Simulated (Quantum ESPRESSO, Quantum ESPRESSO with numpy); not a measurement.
## NaBeBr3 (invented, perovskite type): band edges, effective masses and transport

How do electrons and holes move in NaBeBr3 (invented, perovskite type)? Find the band edges, their curvature and the transport coefficients against doping.

Program: Quantum ESPRESSO 7.5. Level of theory: DFT PBE, scalar-relativistic, plane waves, GBRV ultrasoft pseudopotentials. Results are calculated unless marked as measured.

Report form: the programs' logs are mostly left out.

## 1. Set-up

Symmetry: Pm-3m, No. 221, cubic system. Conventional cell: a = 4.820 Å, b = 4.820 Å, c = 4.820 Å, α = 90.00°, β = 90.00°, γ = 90.00°. Nearest to Na lie 12 Br at 3.41 Å. Be has 6 Br at 2.41 Å nearest. Nearest to Br lie 2 Be at 2.41 Å and 4 Na at 3.41 Å. Farther neighbours and most contacts between anions are not listed.

## 2. A first look on a coarse mesh

A coarse mesh with broad smearing shows cheaply whether there is a gap and how far the cell is from rest. The later settings follow from it.

File probe.in:

```
&control
   calculation = 'scf'
   prefix = 'x'
   outdir = './tmp'
   pseudo_dir = './pseudo'
   tprnfor = .true.
   tstress = .true.
   verbosity = 'high'
/
&system
   ibrav = 0
   nat = 5
   ntyp = 3
   ecutwfc = 45.0
   ecutrho = 270.0
   occupations = 'smearing'
   smearing = 'gaussian'
   degauss = 0.01
/
&electrons
   conv_thr = 1.0d-07
   mixing_beta = 0.7
   electron_maxstep = 100
/
ATOMIC_SPECIES
 Na     22.9898  Na.upf
 Be      9.0122  Be.upf
 Br     79.9040  Br.upf
CELL_PARAMETERS angstrom
     4.820000000    0.000000000    0.000000000
     0.000000000    4.820000000    0.000000000
     0.000000000    0.000000000    4.820000000
ATOMIC_POSITIONS crystal
 Na     0.000000000   0.000000000   0.000000000
 Be     0.500000000   0.500000000   0.500000000
 Br     0.500000000   0.500000000   0.000000000
 Br     0.500000000   0.000000000   0.500000000
 Br     0.000000000   0.500000000   0.500000000
K_POINTS automatic
 4 4 4 0 0 0
```

Command:

```bash
OMP_NUM_THREADS=1 mpirun -n 4 pw.x -nk 4 -in probe.in > probe.out
```

Elapsed: 6 s, on 4 MPI ranks of Intel Xeon 6975P-C (Granite Rapids), shared host; peak memory 0.15 GiB.

A gap read on the k-mesh alone can miss the band edges.

This step gave:

| Item | Value |
| --- | --- |
| free energy | -3597.9394 eV |
| energy per atom | -719.5879 eV |
| volume per atom | 22.40 Å³ |
| pressure | 3.481 GPa |
| gap on the ground-state mesh | 1.024 eV |

The cell starts compressed (3.5 GPa), and the mesh shows a gap of 1.02 eV.

## 3. Relaxing the structure

Band edges move by tens of meV for each per cent of volume, so cell and ions are relaxed before anything is read from the bands.

File relax.in:

```
&control
   calculation = 'vc-relax'
   prefix = 'x'
   outdir = './tmp'
   pseudo_dir = './pseudo'
   tprnfor = .true.
   tstress = .true.
   forc_conv_thr = 2.0d-05
   etot_conv_thr = 1.0d-07
   nstep = 40
/
&system
   ibrav = 0
   nat = 5
   ntyp = 3
   ecutwfc = 45.0
   ecutrho = 270.0
   occupations = 'fixed'
   nbnd = 19
/
&electrons
   conv_thr = 1.0d-11
   mixing_beta = 0.7
   electron_maxstep = 100
/
&ions
/
&cell
   press_conv_thr = 0.1
/
ATOMIC_SPECIES
 Na     22.9898  Na.upf
 Be      9.0122  Be.upf
 Br     79.9040  Br.upf
CELL_PARAMETERS angstrom
     4.820000000    0.000000000    0.000000000
     0.000000000    4.820000000    0.000000000
     0.000000000    0.000000000    4.820000000
ATOMIC_POSITIONS crystal
 Na     0.000000000   0.000000000   0.000000000
 Be     0.500000000   0.500000000   0.500000000
 Br     0.500000000   0.500000000   0.000000000
 Br     0.500000000   0.000000000   0.500000000
 Br     0.000000000   0.500000000   0.500000000
K_POINTS automatic
 6 6 6 0 0 0
```

Command:

```bash
OMP_NUM_THREADS=1 mpirun -n 4 pw.x -nk 4 -in relax.in > relax.out
```

Elapsed: 43 s, on 4 MPI ranks; peak memory 0.18 GiB; 2.9 min of CPU time.

The steps of the relaxation:

```csv
step,energy less that of the first step (eV),largest force (eV/Å),volume (Å³)
1,0.0000,0.0000,111.98
2,-0.0379,0.0000,113.97
3,-0.0684,0.0000,116.19
4,-0.0937,0.0000,119.58
5,-0.0979,0.0000,121.56
6,-0.0979,0.0000,121.71
7,-0.0979,0.0000,121.71
8,-0.1000,0.0000,121.71
```

```csv
"conventional cell, symmetrised",before,after,change
a (Å),4.820,4.956,+2.8 %
b (Å),4.820,4.956,+2.8 %
c (Å),4.820,4.956,+2.8 %
volume (Å³/atom),22.40,24.34,+8.7 %
```

The relaxed structure:

```xyz
5
Lattice="4.9557 0.0000 0.0000 0.0000 4.9557 0.0000 0.0000 0.0000 4.9557" Properties=species:S:1:pos:R:3 pbc="T T T"
Na    0.0000    0.0000    0.0000
Be    2.4779    2.4779    2.4779
Br    2.4779    2.4779    0.0000
Br    2.4779    0.0000    2.4779
Br    0.0000    2.4779    2.4779
```

Numbers from this step:

| Quantity | Value |
| --- | --- |
| free energy | -3598.0416 eV |
| energy per atom | -719.6083 eV |
| volume per atom | 24.34 Å³ |
| pressure | 0.01 GPa |
| gap on the ground-state mesh | 0.9775 eV |

The cell grew by 8.7 % in volume.

## 4. Ground state

The self-consistent density of the unstrained cell, on which its band runs build.

File scf.in:

```
&control
   calculation = 'scf'
   prefix = 'x'
   outdir = './tmp'
   pseudo_dir = './pseudo'
   tprnfor = .true.
   tstress = .true.
/
&system
   ibrav = 0
   nat = 5
   ntyp = 3
   ecutwfc = 45.0
   ecutrho = 270.0
   occupations = 'fixed'
   nbnd = 19
/
&electrons
   conv_thr = 1.0d-12
   mixing_beta = 0.7
   electron_maxstep = 100
/
ATOMIC_SPECIES
 Na     22.9898  Na.upf
 Be      9.0122  Be.upf
 Br     79.9040  Br.upf
CELL_PARAMETERS angstrom
     4.955744342    0.000000000    0.000000000
     0.000000000    4.955744342    0.000000000
     0.000000000    0.000000000    4.955744342
ATOMIC_POSITIONS crystal
 Na     0.000000000   0.000000000   0.000000000
 Be     0.500000000   0.500000000   0.500000000
 Br     0.500000000   0.500000000   0.000000000
 Br     0.500000000   0.000000000   0.500000000
 Br     0.000000000   0.500000000   0.500000000
K_POINTS automatic
 6 6 6 0 0 0
```

Command:

```bash
OMP_NUM_THREADS=1 mpirun -n 4 pw.x -nk 4 -in scf.in > scf.out
```

Run time: 9.2 s. Hardware: 4 MPI ranks; peak memory 0.16 GiB; 36 s of CPU time.

At this level the gap is 0.98 eV on the k-mesh of the self-consistent run, which can miss the band edges.

## 5. Band mesh and path

A mesh of 10×10×10 points at fixed density shows where the extrema lie and feeds the interpolation.

nscf.in, as its differences from scf.in of step 4:

```diff
@@ -1,3 +1,4 @@
 &control
-   calculation = 'scf'
+  verbosity = 'high'
+   calculation = 'nscf'
    prefix = 'x'
@@ -5,6 +6,5 @@
    pseudo_dir = './pseudo'
-   tprnfor = .true.
-   tstress = .true.
 /
 &system
+  nbnd = 28
    ibrav = 0
@@ -15,5 +15,6 @@
    occupations = 'fixed'
-   nbnd = 19
 /
 &electrons
+  diago_full_acc = .true.
+  diago_thr_init = 1.0d-9
    conv_thr = 1.0d-12
@@ -37,2 +38,2 @@
 K_POINTS automatic
- 6 6 6 0 0 0
+ 10 10 10 0 0 0
```

Command:

```bash
OMP_NUM_THREADS=1 mpirun -n 4 pw.x -nk 4 -in nscf.in > nscf.out
```

Run time: 11 s. Hardware: 4 MPI ranks; peak memory 0.11 GiB; 44 s of CPU time.

Numbers from this step:

| Item | Value |
| --- | --- |
| gap on the band mesh | 0.9775 eV |

## 6. Bands along a path

Eigenvalues along a path through the zone show the dispersion between the points of the mesh.

A path through the symmetry points, for the eye.

bands.in, as its differences from nscf.in of step 5:

```diff
@@ -2,3 +2,3 @@
   verbosity = 'high'
-   calculation = 'nscf'
+   calculation = 'bands'
    prefix = 'x'
@@ -37,3 +37,12 @@
  Br     0.000000000   0.500000000   0.500000000
-K_POINTS automatic
- 10 10 10 0 0 0
+K_POINTS crystal
+ 50
+   0.000000000  0.000000000  0.000000000 1
+   0.000000000  0.062500000  0.000000000 1
+   0.000000000  0.125000000  0.000000000 1
+   0.000000000  0.187500000  0.000000000 1
+   0.000000000  0.250000000  0.000000000 1
+   0.000000000  0.312500000  0.000000000 1
+   0.000000000  0.375000000  0.000000000 1
+   0.000000000  0.437500000  0.000000000 1
+      [... 42 more points cut here ...]
```

Command:

```bash
OMP_NUM_THREADS=1 mpirun -n 4 pw.x -nk 4 -in bands.in > bands.out
```

It took 11 s on 4 MPI ranks; peak memory 0.11 GiB.

Electronic bands along the path, in eV, zero at the Fermi or highest occupied level of the dense run; v1 is the highest filled band, c1 the lowest empty one:

```csv
point,v4,v3,v2,v1,c1,c2,c3,c4
Γ,-1.11,-0.75,-0.75,-0.75,0.98,3.29,6.86,6.86
halfway,-1.39,-1.29,-0.86,-0.86,1.96,4.24,6.66,7.40
X,-1.77,-1.46,-0.88,-0.88,3.93,4.43,5.72,6.39
halfway,-1.74,-1.28,-1.06,-0.56,4.11,4.53,5.99,6.58
M,-1.72,-1.72,-1.02,-0.02,4.49,4.49,5.66,6.05
halfway,-1.44,-1.19,-1.11,-0.57,2.48,4.88,6.84,7.21
Γ,-1.11,-0.75,-0.75,-0.75,0.98,3.29,6.86,6.86
halfway,-2.17,-0.61,-0.54,-0.54,2.75,5.02,6.23,6.76
R,-0.99,0.00,0.00,0.00,3.67,3.90,3.90,3.90
halfway,-1.60,-0.78,-0.55,-0.43,4.08,4.41,5.03,6.61
X,-1.77,-1.46,-0.88,-0.88,3.93,4.43,5.72,6.39
jump to R,-0.99,0.00,0.00,0.00,3.67,3.90,3.90,3.90
halfway,-1.01,-0.61,-0.61,-0.01,4.25,4.25,4.33,5.17
M,-1.72,-1.72,-1.02,-0.02,4.49,4.49,5.66,6.05
```

The path shows an indirect gap of 0.98 eV (valence top at R, conduction bottom at Γ). The least direct gap is 1.73 eV.

## 7. Curvature at the band edges

The curvature is taken from levels at small steps around each extremum, in 13 directions and at two step lengths.

bands.in, as its differences from that of step 6:

```diff
@@ -38,11 +38,11 @@
 K_POINTS crystal
- 50
+ 106
    0.000000000  0.000000000  0.000000000 1
-   0.000000000  0.062500000  0.000000000 1
-   0.000000000  0.125000000  0.000000000 1
-   0.000000000  0.187500000  0.000000000 1
-   0.000000000  0.250000000  0.000000000 1
-   0.000000000  0.312500000  0.000000000 1
-   0.000000000  0.375000000  0.000000000 1
-   0.000000000  0.437500000  0.000000000 1
-      [... 42 more points cut here ...]
+   0.006309850  0.000000000  0.000000000 1
+   0.000000000  0.006309850  0.000000000 1
+   0.000000000  0.000000000  0.006309850 1
+   0.004461737  0.004461737  0.000000000 1
+   0.004461737 -0.004461737  0.000000000 1
+   0.004461737  0.000000000  0.004461737 1
+   0.004461737  0.000000000 -0.004461737 1
+      [... 98 more points cut here ...]
```

It took 25 s on 4 MPI ranks; peak memory 0.11 GiB.

Numbers from this step:

```yaml
gap: 0.9775 eV
least_direct_gap_at_the_extrema: 1.732 eV
```

Principal masses from central differences at 0.008 and 0.03 1/Å; none where several bands meet, where no mass tensor could be fitted or where the gap at the point is too small for a parabola; 0.04 and 0.08 1/Å away from Γ, extrapolated to zero step, since the plane-wave count jumps with k. Band extrema:

```csv
band,point,k1,k2,k3,valleys in the zone,degeneracy,E - E_VBM (eV),direct gap there (eV),m1 (m_e),m2 (m_e),m3 (m_e),DOS mass of one valley (m_e),conductivity mass (m_e),non-parabolicity (1/eV)
conduction,Γ,0,0,0,1,1,0.9775,1.732,0.291,0.291,0.291,0.291,0.291,-
valence,R,0.5,0.5,0.5,1,3,0,3.666,-,-,-,-,-,-
```

Cartesian directions of the cell. Directional masses, by row:

```csv
band,point,branch from the edge,offset from the edge (eV),m along 100 (m_e),m along 010 (m_e),m along 001 (m_e),m along 110 (m_e),m along 101 (m_e),m along 011 (m_e),m along 111 (m_e)
conduction,Γ,1,0,0.291,0.291,0.291,0.291,0.291,0.291,0.291
valence,R,1,0,29,29,29,1.79,1.79,1.79,1.37
valence,R,2,0,0.536,0.536,0.536,0.744,0.744,0.744,0.659
valence,R,3,0,0.536,0.536,0.536,0.536,0.536,0.536,0.659
```

Band alignment, in eV, zero at the valence-band maximum:

```csv
,energy (eV)
conduction Γ,0.98
valence R,0.00
valence R,0.00
valence R,0.00
```

The refined gap is 0.978 eV, within a few meV of the value on the ground-state mesh. The valence top is threefold here, which spin–orbit coupling would split.

## 8. Transport from the interpolated bands

Boltzmann transport with one relaxation time: doping only moves the chemical potential, and τ drops out of the Seebeck and Hall coefficients.

This step: DFT PBE, scalar-relativistic, plane waves, GBRV ultrasoft pseudopotentials (Quantum ESPRESSO with numpy post-processing).

This step gave:

```yaml
hole_density_of_states_mass_at_300_k: 5.11 m_e, all valleys
electron_density_of_states_mass_at_300_k: 0.294 m_e, all valleys; rough where light
gap_used: 0.9775 eV
```

Rigid bands, constant relaxation time; rows that the mesh does not resolve are left out; x, y and z agree. Transport, by row, the first 40 of 47 rows:

```csv
T (K),"doping (cm^-3, + holes)",mu - E_VBM (eV),S x (uV/K),sigma/tau x (1/(Ω m s)),kappa_e/tau x (W/(m K s)),S² sigma/tau x (W/(m K² s)),"R_H, B along z (cm³/C)",Lorenz number (1e-8 V²/K²),conductivity mass (m_e),minority/majority carriers,mean S with tau ~ 1/DOS (uV/K)
300,-1.00e21,1.838,-14.6,5.65e19,4.09e14,1.21e10,-0.00593,2.42,0.499,3.80e-32,-7.9
300,-3.00e20,1.421,-25.9,1.92e19,1.39e14,1.28e10,-0.0205,2.42,0.441,1.30e-24,-12
300,-1.00e20,1.213,-45.3,7.44e18,5.25e13,1.53e10,-0.0624,2.35,0.378,1.20e-20,-19.1
300,-3.00e19,1.086,-89.6,2.51e18,1.65e13,2.02e10,-0.209,2.19,0.337,5.40e-18,-59.8
300,-1.00e19,1.022,-153.9,8.85e17,5.34e12,2.10e10,-0.627,2.01,0.318,2.00e-16,-113.6
300,-3.00e18,0.9765,-244.5,2.72e17,1.55e12,1.63e10,-2.09,1.89,0.31,3.80e-15,-197.2
300,-1.00e18,0.9438,-335.1,9.15e16,5.10e11,1.03e10,-6.26,1.86,0.308,4.00e-14,-285.1
300,-1.00e17,0.8823,-531.5,9.19e15,5.06e10,2.60e9,-62.6,1.84,0.307,4.40e-12,-480.3
300,1.00e17,0.2061,882.7,2.48e15,1.12e10,1.93e9,51.4,1.51,1.14,4.40e-12,858.7
300,1.00e18,0.1465,684.3,2.48e16,1.12e11,1.16e10,5.14,1.51,1.14,4.40e-14,660.3
300,3.00e18,0.1181,589.6,7.44e16,3.37e11,2.59e10,1.71,1.51,1.14,4.90e-15,565.7
300,1.00e19,0.0867,486,2.48e17,1.12e12,5.85e10,0.514,1.51,1.14,4.30e-16,462.2
300,3.00e19,0.0576,391.4,7.43e17,3.39e12,1.14e11,0.171,1.52,1.14,4.70e-17,368.3
300,1.00e20,0.0241,288.3,2.47e18,1.15e13,2.05e11,0.0511,1.55,1.14,3.90e-18,266.8
300,3.00e20,-0.0112,195.7,7.32e18,3.58e13,2.80e11,0.0169,1.63,1.15,3.30e-19,177.9
300,1.00e21,-0.0677,102.3,2.31e19,1.32e14,2.41e11,0.00503,1.9,1.22,1.10e-20,90.6
600,-1.00e21,1.835,-27,5.61e19,8.06e14,4.09e10,-0.00595,2.39,0.502,2.80e-16,-13.6
600,-3.00e20,1.414,-51.3,1.91e19,2.72e14,5.01e10,-0.0206,2.38,0.443,3.20e-12,-24.1
600,-1.00e20,1.201,-88.3,7.27e18,9.67e13,5.67e10,-0.0626,2.22,0.387,5.90e-10,-45.3
600,-3.00e19,1.064,-156.7,2.40e18,2.90e13,5.88e10,-0.21,2.02,0.353,2.80e-8,-109.3
600,-1.00e19,0.9815,-237.7,8.29e17,9.54e12,4.68e10,-0.63,1.92,0.34,4.10e-7,-187
600,-3.00e18,0.9096,-336,2.52e17,2.84e12,2.85e10,-2.1,1.87,0.335,5.50e-6,-283.3
600,-1.00e18,0.85,-429.1,8.45e16,9.45e11,1.56e10,-6.3,1.86,0.333,5.20e-5,-375.7
600,-1.00e17,0.73,-623.4,8.53e15,1.25e11,3.31e9,-62.4,2.44,0.332,0.0053,-572.5
600,1.00e17,0.459,910.8,2.35e15,1.31e11,1.95e9,43.2,9.27,1.21,0.0053,-30.3
600,1.00e18,0.3402,751.5,2.29e16,2.18e11,1.29e10,4.97,1.58,1.23,5.40e-5,715.2
600,3.00e18,0.2834,657.2,6.87e16,6.23e11,2.97e10,1.66,1.51,1.23,6.00e-6,637.4
600,1.00e19,0.2209,553.6,2.29e17,2.07e12,7.02e10,0.497,1.5,1.23,5.30e-7,535.6
600,3.00e19,0.1635,459,6.86e17,6.21e12,1.45e11,0.166,1.51,1.23,5.90e-8,441.3
600,1.00e20,0.0992,355.6,2.28e18,2.08e13,2.88e11,0.0496,1.52,1.24,5.10e-9,338.3
600,3.00e20,0.0366,261.9,6.78e18,6.37e13,4.65e11,0.0165,1.57,1.25,5.00e-10,245.4
600,1.00e21,-0.047,162.6,2.19e19,2.25e14,5.78e11,0.00484,1.71,1.29,3.00e-11,148
900,-3.00e20,1.403,-75.9,1.89e19,3.92e14,1.09e11,-0.0205,2.3,0.447,5.60e-8,-38
900,-1.00e20,1.181,-126.3,7.07e18,1.36e14,1.13e11,-0.0627,2.13,0.399,2.90e-6,-74
900,-3.00e19,1.026,-206.4,2.28e18,4.07e13,9.71e10,-0.21,1.98,0.371,7.20e-5,-150
900,-1.00e19,0.9214,-292.4,7.81e17,1.38e13,6.68e10,-0.631,1.97,0.361,8.30e-4,-234.9
900,-3.00e18,0.8215,-388.6,2.40e17,5.37e12,3.62e10,-2.07,2.49,0.357,0.01,-334
900,-1.00e18,0.7399,-448.5,8.78e16,5.11e12,1.77e10,-5.55,6.47,-,0.08,-420.6
900,-1.00e17,0.654,-329.6,3.43e16,9.93e12,3.73e9,-11.7,32.1,-,0.72,-508.8
900,1.00e17,0.6289,-196,2.86e16,1.17e13,1.10e9,-11.7,45.5,-,0.72,-530.5
```

Mean of the diagonal. Seebeck coefficient against p-type doping:

```csv
p-type doping (cm^-3),300 K (μV/K),600 K (μV/K),900 K (μV/K)
1.0e17,883,911,-196
1.0e18,684,752,448
3.0e18,590,657,643
1.0e19,486,554,589
3.0e19,391,459,499
1.0e20,288,356,396
3.0e20,196,262,302
1.0e21,102,163,201
```

The density of states has structure finer than the step of the table below, so its rows give means over 0.1 eV, whole bins alone (the curve runs from -1.5 to 2.46 eV). Peaks (eV: height): -1.48: 5.37, -1.00: 8.81, -0.90: 8.19, -0.76: 8.07, -0.48: 4.53, -0.42: 4.31, -0.38: 3.83.

Density of states against energy, zero at the valence-band maximum; means over each step:

```csv
energy (eV),density of states (states/eV/cell)
-1.4,4.61
-1.3,3.94
-1.2,4.11
-1.1,6.47
-1.0,7.58
-0.9,6.98
-0.8,7.18
-0.7,6.22
-0.6,4.87
-0.5,3.68
-0.4,3.28
-0.3,2.82
-0.2,2.49
-0.1,2.27
0.0,0.751
0.1,0
0.2,0
0.3,0
0.4,0
0.5,0
0.6,0
0.7,0
0.8,0
0.9,0
1.0,0.0184
1.1,0.0522
1.2,0.0810
1.3,0.111
1.4,0.145
1.5,0.171
1.6,0.199
1.7,0.220
1.8,0.246
1.9,0.269
2.0,0.302
2.1,0.333
2.2,0.366
2.3,0.402
2.4,0.442
```

The hot, lightly doped rows show conduction by both carriers. Its onset is set by the gap, which a semilocal level does not get right.

Settings: bands on 10×10×10 points, 416 star functions (5 a point), sums on 70×70×70; no shift of the gap.

The thermal density-of-states mass of electrons, 0.29 mₑ, agrees with 0.29 mₑ from the curvature and the valley count.

## 9. Results

| Quantity | Value |
| --- | --- |
| gap | 0.978 eV, indirect |
| valence-band maximum | R |
| conduction-band minimum | Γ |
| electron masses (mₑ) | 0.291, 0.291, 0.291 |
| hole masses along [100], from the top branch down (mₑ) | 29, 0.536, 0.536 |
| hole masses along [111], from the top branch down (mₑ) | 1.37, 0.659, 0.659 |
| Seebeck coefficient at 300 K, n-type 1e19 cm⁻³ (x, y, z) | -154, -154, -154 µV/K |
| Seebeck coefficient at 300 K, p-type 1e19 cm⁻³ (x, y, z) | 486, 486, 486 µV/K |

What this shows: NaBeBr3 (invented, perovskite type) has an indirect gap of 0.98 eV at this level, from R to Γ, with conductivity masses of 0.29 mₑ (from the curvature) for electrons and 1.1 mₑ (thermal average) for holes. The conduction valley is nearly isotropic. The valence top is 3-fold degenerate, so holes have several branches whose masses depend on direction. Spin–orbit coupling, left out here, would split a branch off, which lowers the hole density of states and the p-type Seebeck coefficient. At 1e20 cm⁻³ and 300 K the power factor over τ is larger for holes, by a factor of 13; equal relaxation times are assumed, which favours heavy bands. At low doping and high temperature, carriers excited across this gap cut the Seebeck coefficient and raise the Lorenz number. Between 1e17 and 1e18 cm⁻³ the Seebeck coefficient of holes falls by 198 µV/K, the (k/e) ln 10 = 198 µV/K a decade of a non-degenerate gas. At 300 K and 1e18 cm⁻³ the holes give a Lorenz number of 1.51e-8 V²/K², against 1.86e-8 for one parabolic band: bands that are flat along one direction or narrow against kT pull it down (1.49e-8 in two dimensions). Semilocal functionals usually give gaps that are too small, and light masses that are too light along with them. Spin–orbit coupling is left out, which can shift and split bands of the heavier elements. The structure was built on a prototype and is not known to exist; its stability against other structures was not tested. A zone-centre mode is imaginary: this structure is unstable and would distort.

[Launcher and loader lines and one remark on files are left out of these logs.]

[Logs are printed without paths, hosts, clocks, repeated set-up lines and the standing remarks that a program may print on its own settings, such as how far it seeks lower states.]

[Hosts, paths, dates, database ids (printed as entryN), source tags and the programs' standing remarks are cut or masked in the printed files.]
